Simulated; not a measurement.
## Stack of F-CC-F chair under H-CC-H chair, upper layer turned by 180° in a perpendicular field

Wanted: the out-of-plane response of the stack of F-CC-F chair under H-CC-H chair, upper layer turned by 180°. A positive field points along +c.

Program: an electronic-structure code. Level of theory: plane-wave DFT, LDA, built-in PAW. Results are calculated unless marked as measured.

Most raw output is cut from this account.

In doubt: Bader basins on short bonds can need a finer grid (steps 3, 7), which would bear on Bader charges.

## (1) Starting point

The cell holds 8 atoms: 2 F, 4 C and 2 H. Cell: a = 2.508 Å, b = 2.508 Å, c = 26.313 Å, α = 90.0°, β = 90.0°, γ = 120.0°. Regions: layer 1: F-CC-F chair, 4 atoms (2 F and 2 C); layer 2: H-CC-H chair, 4 atoms (2 H and 2 C). Vacuum lies along c.

## (2) Relaxation

The starting cell is a guess, so the in-plane lattice and the atoms are relaxed first, with the slab cut off from its images along the normal. The program lengthens the vector along the normal by itself, so c and the volume that it reports differ from the typed ones.

input.yaml reads:

```yaml
crystal:
  lattice:
    - [2.508, 0.0, 0.0]
    - [-1.254, 2.1719917127, 0.0]
    - [0.0, 0.0, 26.3133333333]
  atoms:
    - { symbol: F, position: [0.6666666667, 0.3333333333, 0.342031923] }
    - { symbol: C, position: [0.6666666667, 0.3333333333, 0.3925766405] }
    - { symbol: C, position: [0.3333333333, 0.6666666667, 0.411831771] }
    - { symbol: F, position: [0.3333333333, 0.6666666667, 0.4623764885] }
    - { symbol: H, position: [0.6666666667, 0.3333333333, 0.557385356] }
    - { symbol: C, position: [0.6666666667, 0.3333333333, 0.5980491513] }
    - { symbol: C, position: [0.0, 0.0, 0.6173042817] }
    - { symbol: H, position: [0.0, 0.0, 0.657968077] }
  periodic: [true, true, false]
kpoints:
  mp_grid: { grid: [18, 18, 1] }
hamiltonian:
  xc: lda
scf:
  occupations: { method: fermi_dirac, width: 0.05 }
  convergence: { dr2_threshold: 1.0e-09 }
relax:
  f_tol: 0.004
  max_steps: 90
  cell: {}
output:
  write_potential: true
  write_density: true
  volumetric_format: npy
```

On the command line:

```
$ dft run input.yaml --threads 2 --pin off --max-ram 3072MiB --backend cpu --events-out ev --progress --plain --runs-dir out
```

It took 2.8 min on 2 threads of Arm Neoverse N1, shared host; peak memory 0.48 GiB.

Relaxation path:

```csv
step,energy less that of the first step (eV),largest force component (eV/Å),volume (Å³)
1,0.0000,2.8773,220.22
2,-0.1165,0.5984,224.20
3,-0.1326,0.2171,224.11
4,-0.1331,0.0767,224.16
5,-0.1337,0.0068,223.98
6,-0.1337,0.0008,223.96
7*,-0.1424,0.0025,223.96
8,-0.1421,0.0017,224.16
9*,-0.1426,0.0018,224.16
```

Relaxation steps marked * repeat the geometry before them on a plane-wave basis chosen anew for their cell, so energy and pressure can jump there.

Forces are held to the 6 operations that the run works with; a distortion that breaks them can't arise in this run.

```csv
cell as run,before,after,change
a (Å),2.508,2.530,+0.9 %
b (Å),2.508,2.530,+0.9 %
```

The atoms that moved most (Å, along periodic axes as changes of fractional coordinates times the final cell, across vacuum about the mean position):

```csv
atom,dx,dy,dz,length
C7,0.000,0.000,-0.165,0.165
F4,0.000,0.000,0.153,0.153
H5,0.000,0.000,-0.150,0.150
C2,0.000,0.000,0.141,0.141
C3,0.000,0.000,0.128,0.128
H8,0.000,0.000,-0.120,0.120
F1,0.000,0.000,0.118,0.118
C6,0.000,0.000,-0.105,0.105
```

Numbers from this step:

```yaml
energy_at_zero_smearing: -2589.1227 eV
```

The lattice constant a goes from 2.508 to 2.530 Å.

## (3) Atoms held, field 0

A sawtooth potential applies the field, turning back in the middle of the vacuum. With the dipole correction the typed value is the field outside the slab. The induced dipole is small, so the SCF threshold is tight.

The cell differs from the one that the last finished run ended in (c 40.427 → 26.075 Å).

input.yaml reads:

```yaml
crystal:
  lattice:
    - [2.5303567107, 0.0, 0.0]
    - [-1.2651783553, 2.1913531921, 0.0]
    - [0.0, 0.0, 26.0754484735]
  atoms:
    - { symbol: F, position: [0.6666666667, 0.3333333333, 0.3451522611] }
    - { symbol: C, position: [0.6666666667, 0.3333333333, 0.3970343025] }
    - { symbol: C, position: [0.3333333333, 0.6666666667, 0.4159630788] }
    - { symbol: F, position: [0.3333333333, 0.6666666667, 0.4679120886] }
    - { symbol: H, position: [0.6666666667, 0.3333333333, 0.5521752877] }
    - { symbol: C, position: [0.6666666667, 0.3333333333, 0.594936926] }
    - { symbol: C, position: [0.0, 0.0, 0.6120776494] }
    - { symbol: H, position: [0.0, 0.0, 0.6548477389] }
kpoints:
  mp_grid: { grid: [24, 24, 1] }
  band_path:
    path: [[0, 0, 0], [0.5, 0, 0], [0.33333333, 0.33333333, 0], [0, 0, 0]]
    npoints: 16
hamiltonian:
  xc: lda
scf:
  occupations: { method: fermi_dirac, width: 0.05 }
  convergence: { dr2_threshold: 1.0e-10 }
efield:
  axis: 3
  dipole_correction: true
  ramp_position: 0.97
  ramp_width: 0.06
  amplitude: 0
output:
  dos: { projected: true, e_range: [-6, 5] }
  bader: true
  write_potential: true
  write_density: true
  volumetric_format: npy
  elf: true
```

Wall time 1.8 min (2 threads); peak memory 0.48 GiB.

Numbers from this step:

- dipole along the normal: -0.002459 e·Å
- gap along the path: 0.2625 eV
- smallest direct gap along the path: 0.2625 eV
- step between the vacuum levels: 0.08041 eV
- ionisation energy, upper face: 5.074 eV
- electron affinity, upper face: 4.812 eV
- ionisation energy, lower face: 4.994 eV
- gap, the smaller of path and mesh: 0.2625 eV

Running mean over a fixed 2.8 Å (it still follows the layers) of the planar mean; the ramp of the sawtooth is left out. Electron's electrostatic potential energy less the Fermi level against z:

```csv
z (Å),electron's electrostatic potential energy less the Fermi level (eV)
3.5,4.85
4.0,4.85
4.5,4.85
5.0,4.85
5.5,4.85
6.0,4.84
6.5,4.83
7.0,4.67
7.5,3.28
8.0,0.999
8.5,-0.868
9.0,-4.51
9.5,-9.48
10.0,-12.3
10.5,-12.1
11.0,-12.3
11.5,-11.1
12.0,-6.54
12.5,-2.14
13.0,-0.414
13.5,0.909
14.0,0.863
14.5,-2.88
15.0,-5.96
15.5,-6.71
16.0,-6.69
16.5,-5.87
17.0,-2.59
17.5,1.59
18.0,3.47
18.5,4.28
19.0,4.80
19.5,4.90
20.0,4.92
20.5,4.92
21.0,4.93
21.5,4.93
22.0,4.93
22.5,4.93
23.0,4.93
```

The density of states has structure finer than the step of the table below, so its rows give means over 0.25 eV, whole bins alone (the curve runs from -6 to 2.11 eV). Peaks (eV: height): -5.700: 2.97, -4.540: 2.82, -3.110: 3.55, -2.610: 2.72, -2.390: 3.00, -2.140: 2.77.

Density of states against energy, zero at the Fermi level of the run, which the smearing sets inside the gap; means over each step:

```csv
energy (eV),density of states (states/eV a cell)
-5.75,2.10
-5.50,1.31
-5.25,1.46
-5.00,1.74
-4.75,2.17
-4.50,2.34
-4.25,1.58
-4.00,1.31
-3.75,1.27
-3.50,1.53
-3.25,1.90
-3.00,2.10
-2.75,2.00
-2.50,2.16
-2.25,2.21
-2.00,0.717
-1.75,0.373
-1.50,0.322
-1.25,0.286
-1.00,0.266
-0.75,0.248
-0.50,0.225
-0.25,0.166
0.00,0.00130
0.25,0.115
0.50,0.155
0.75,0.185
1.00,0.221
1.25,0.265
1.50,0.319
1.75,0.395
```

Projected DOS per atom over height of the atomic layer and energy from the Fermi level. Layers: F C C F H C2 H from below.

Ten even steps from '0' (0.000 states/eV) to '9' (0.677 states/eV), each cell a mean:
```
1221000
0110000
0110000
0000000
0000000
0000000
0000010
0000010
0000010
0000020
0000020
0000373
0000696
0000393
1111292
2112050
3223040
6335040
6236050
5115040
4114030
5115171
```
Columns: height of the atomic layer (Å) from 9 to 17.1 (not evenly spaced); rows upwards: energy from the Fermi level (eV) from -5.96 to 2.05.

The electronic bands at the labelled points (eV, zero at the Fermi level of the run, which the smearing sets inside the gap):

```csv
point,band 13,band 14,band 15,band 16,band 17,band 18,band 19,band 20
Γ,-2.95,-2.78,-0.15,-0.15,0.11,3.80,4.64,4.66
halfway,-4.87,-3.94,-2.30,-2.05,1.79,5.17,5.41,6.34
M,-5.68,-4.52,-3.33,-3.13,2.49,5.99,6.30,7.41
halfway,-5.80,-5.36,-4.75,-3.24,4.45,6.22,7.23,7.78
K,-6.93,-6.32,-3.99,-3.99,6.07,6.19,7.80,7.84
halfway,-5.16,-4.63,-3.61,-2.15,2.65,5.87,6.12,6.78
Γ,-2.95,-2.78,-0.15,-0.15,0.11,3.80,4.64,4.66
```

ELF in the ca plane at fractional y = 0.333, with atoms of F and C and H within 0.2 Å of it. It is the smooth field of the valence electrons, not physical close to the nuclei.

Ten even steps from '0' (0.00 × 1e-1) to '9' (9.94 × 1e-1), each cell a mean:
```
00000000000000000157874478511220028976676311
00000000000000000268766435400000059997355200
00000000000000000267557303300000069997024200
00000000000000000258776446510110049997466200
00000000000000000147763478512331016765686322
00000000000000000012320267424663001113565456
00000000000000000000000256425774000002454467
00000000000000000013431367513663002323675445
```
Columns run along c (16.0 Å, from fractional 0.06 to 0.68 of the cell), rows up along a (2.5 Å). Atoms in or near the plane, at fractional coordinates: F at (0.35, 0.67), C at (0.40, 0.67), H at (0.55, 0.67), C at (0.59, 0.67).

Valence density in the ca plane at fractional y = 0.333, with atoms of F and C and H within 0.2 Å of it. It is the smooth field of the valence electrons, not physical close to the nuclei.

Values in units of 1e0 e/Å³, 5 rows by 16 columns, each cell a mean:
```
0.0 0.0 0.0 2.2 1.7 1.2 0.2 0.1 0.1 0.7 1.3 0.3 0.0 0.0 0.0 0.0
0.0 0.0 0.0 5.6 3.9 1.4 0.2 0.1 0.2 1.5 1.6 0.2 0.0 0.0 0.0 0.0
0.0 0.0 0.0 2.0 1.6 1.2 0.2 0.1 0.1 0.7 1.2 0.3 0.0 0.0 0.0 0.0
0.0 0.0 0.0 0.2 0.3 0.7 0.5 0.4 0.0 0.2 0.7 0.3 0.1 0.0 0.0 0.0
0.0 0.0 0.0 0.2 0.3 0.7 0.5 0.4 0.0 0.2 0.7 0.3 0.1 0.0 0.0 0.0
```
Columns run along c (16.0 Å, from fractional 0.20 to 0.82 of the cell), rows up along a (2.5 Å). Atoms in or near the plane, at fractional coordinates: F at (0.35, 0.67), C at (0.40, 0.67), H at (0.55, 0.67), C at (0.59, 0.67).

Electrostatic potential energy in the ca plane at fractional y = 0.333, with atoms of F and C and H within 0.2 Å of it. With pseudopotentials it is smooth inside the atoms' cores, unlike the true potential.

Ten even steps from '0' (-52 eV) to '9' (4 eV), each cell a mean:
```
99999999975575367899999998864689999999999999
99999999941141027899999974620279999999999999
99999999820020016899999960400179999999999999
99999999952252037899999986731389999999999999
99999999986786567899999999976789999999999999
99999999999988777888999999998889999999999999
99999999999998767888999999998789999999999999
99999999999988777889999999998889999999999999
```
Columns run along c (16.0 Å, from fractional 0.20 to 0.82 of the cell; values clipped at the 3rd and 97th percentile), rows up along a (2.5 Å). Atoms in or near the plane, at fractional coordinates: F at (0.35, 0.67), C at (0.40, 0.67), H at (0.55, 0.67), C at (0.59, 0.67).

The gap is 0.26 eV, with the valence edge 5.07 eV and the conduction edge 4.81 eV under the upper vacuum level.

## (4) Single point, field 0.1 V/Å

input.yaml, as its differences from that of step 3:

```diff
@@ -29,6 +29,4 @@
   ramp_width: 0.06
-  amplitude: 0
+  amplitude: 0.1
 output:
-  dos: { projected: true, e_range: [-6, 5] }
-  bader: true
   write_potential: true
@@ -36,2 +34 @@
   volumetric_format: npy
-  elf: true
```

Wall time 42 s (2 threads); peak memory 0.46 GiB; 78 s of CPU time.

The dipole is 0.0204 e·Å, 0.0229 e·Å from its value without field, and the gap 0.150 eV.

## (5) Atoms held, field -0.1 V/Å

input.yaml, as its differences from that of step 4:

```diff
@@ -29,3 +29,3 @@
   ramp_width: 0.06
-  amplitude: 0.1
+  amplitude: -0.1
 output:
```

Run time: 47 s. Hardware: 2 threads; peak memory 0.46 GiB; 79 s of CPU time.

The dipole is -0.0243 e·Å, -0.0219 e·Å from its value without field, and the gap 0.407 eV.

## (6) Single point, field 0.5 V/Å

input.yaml, as its differences from that of step 5:

```diff
@@ -29,3 +29,3 @@
   ramp_width: 0.06
-  amplitude: -0.1
+  amplitude: 0.5
 output:
```

Run time: 48 s. Hardware: 2 threads; peak memory 0.46 GiB.

The dipole is 0.119 e·Å, 0.121 e·Å from its value without field.

## (7) Single point, field -0.3 V/Å

input.yaml, as its differences from that of step 6:

```diff
@@ -29,4 +29,6 @@
   ramp_width: 0.06
-  amplitude: 0.5
+  amplitude: -0.3
 output:
+  dos: { projected: true, e_range: [-6, 5] }
+  bader: true
   write_potential: true
@@ -34 +36,2 @@
   volumetric_format: npy
+  elf: true
```

Wall time 2 min (2 threads); peak memory 0.46 GiB.

The dipole is -0.0668 e·Å, -0.0644 e·Å from its value without field, and the gap 0.737 eV.

## (8) Response, atoms held

This step: plane-wave DFT, LDA, built-in PAW; response to a field along the normal, atoms held.

The dipoles give the slope, and the difference of two potentials shows where the field is screened.

Numbers from this step:

```yaml
equivalent_conductor_thickness_p_eps_0ae: 7.304 Å
distance_between_the_outer_atoms: 8.075 Å
```

Table of dipole of the cell by applied field:

```csv
applied field (V/Å),dipole of the cell (e·Å)
-0.300,-0.0668
-0.100,-0.0243
0.000,-0.00246
0.100,0.0204
0.500,0.119
```

Local field over the applied field, running mean. From the potentials at -0.1 and 0.1 V/Å; running mean over 2.5 Å. The local field over applied field by z:

```csv
z (Å),local field over applied field
5,1.000
6,0.998
7,0.959
8,0.728
9,0.439
10,0.209
11,0.177
12,0.267
13,0.369
14,0.325
15,0.158
16,0.136
17,0.356
18,0.674
19,0.928
20,0.991
21,0.999
22,1.000
```

The induced electron density oscillates, so the rows of the table below give means over windows of 0.5 Å about each position, cut where the curve ends. Its maxima inside the range that stand out by 2 % of the span (Å: e/Å³ per V/Å): 8.55: 0.00450, 9.27: 0.00147, 10.29: 0.00392, 11.44: 0.00100, 12.17: 2.5e-5, 14.20: 0.00284, 15.50: 0.00203, 16.51: 0.00106. Its minima: 8.98: 5.5e-5, 9.71: -0.00103, 10.86: -0.00358, 11.88: -5.9e-4, 12.60: -0.00306, 14.92: -5.0e-4, 15.94: -0.00324, 17.38: -0.00389.

Electrons, planar mean, per unit field. The induced electron density by z; means over each step:

```csv
z (Å),induced electron density (e/Å³ per V/Å)
5.0,3.2e-7
5.5,1.3e-6
6.0,5.6e-6
6.5,2.7e-5
7.0,1.3e-4
7.5,6.3e-4
8.0,0.00224
8.5,0.00399
9.0,0.00113
9.5,-7.3e-5
10.0,9.8e-4
10.5,0.00141
11.0,-0.00199
11.5,6.7e-4
12.0,-3.6e-4
12.5,-0.00219
13.0,-0.00160
13.5,9.0e-4
14.0,0.00255
14.5,0.00153
15.0,-1.9e-4
15.5,0.00101
16.0,-0.00198
16.5,5.8e-4
17.0,-0.00202
17.5,-0.00360
18.0,-0.00225
18.5,-9.8e-4
19.0,-3.7e-4
19.5,-1.2e-4
20.0,-3.8e-5
20.5,-1.1e-5
21.0,-3.3e-6
21.5,-9.3e-7
22.0,-3.3e-7
```

The smaller of the gaps on the path and on the k-mesh, counted as 0 under 0.03 eV. Gap against applied field:

```csv
applied field (V/Å),gap (eV)
-0.300,0.737
-0.100,0.407
0.000,0.263
0.100,0.150
0.500,0
```

By hand: between -0.1 and 0.1 V/Å the dipole changes by 0.04476 e·Å, a slope of 0.2238 e·Å²/V. A perfect conductor of thickness t has p = ε₀AEt, so t = 180.95 × 0.2238 / 5.545 = 7.30 Å (e/ε₀ = 180.95 V·Å, A in Å²).

The induced dipole is that of a conductor 7.30 Å thick.

## (9) Field on, atoms free, field 0.1 V/Å

This step: plane-wave DFT, LDA, built-in PAW.

Now the atoms may follow the field. A weak field makes forces of meV/Å to tens of meV/Å, so the force tolerance is set well below the usual one.

input.yaml, as its differences from that of step 7:

```diff
@@ -15,6 +15,3 @@
 kpoints:
-  mp_grid: { grid: [24, 24, 1] }
-  band_path:
-    path: [[0, 0, 0], [0.5, 0, 0], [0.33333333, 0.33333333, 0], [0, 0, 0]]
-    npoints: 16
+  mp_grid: { grid: [18, 18, 1] }
 hamiltonian:
@@ -29,6 +26,7 @@
   ramp_width: 0.06
-  amplitude: -0.3
+  amplitude: 0.1
+relax:
+  f_tol: 0.001
+  max_steps: 60
 output:
-  dos: { projected: true, e_range: [-6, 5] }
-  bader: true
   write_potential: true
@@ -36,2 +34 @@
   volumetric_format: npy
-  elf: true
```

The job ended after 49 s (2 threads; peak memory 0.37 GiB; 76 s of CPU time).

Hardly anything moved in the relaxation; the energy changed by under 0.2 meV an atom.

This step gave:

| Property | Result |
| --- | --- |
| energy at zero smearing | -2589.1234 eV |
| dipole along the normal | 0.02107 e·Å |

The relaxation took 4 steps and lowered the energy by 2.0e-5 eV; the largest force on the free atoms ends at 5.1e-4 eV/Å.

The dipole is 0.0211 e·Å, 0.0235 e·Å from its value without field, and the gap on the mesh 0.156 eV.

## (10) Relaxing in the field, field -0.1 V/Å

The opposite sign, again from the field-free geometry; the difference of the two cancels what relaxes without a field.

input.yaml, as its differences from that of step 9:

```diff
@@ -26,3 +26,3 @@
   ramp_width: 0.06
-  amplitude: 0.1
+  amplitude: -0.1
 relax:
```

Run time: 70 s. Hardware: 2 threads; peak memory 0.37 GiB.

(Part 1 of 2 ends here.)

[Logs are printed without paths, hosts, clocks, repeated set-up lines and the standing remarks that a program may print on its own settings, such as how far it seeks lower states.]

[Hosts, paths, dates, database ids (printed as entryN), source tags and the programs' standing remarks are cut or masked in the printed files.]

[Maps of the electrostatic potential energy from the program leave out the sawtooth potential of an applied field or a dipole correction, so their vacuum need not be flat; planar profiles and work functions include it.]
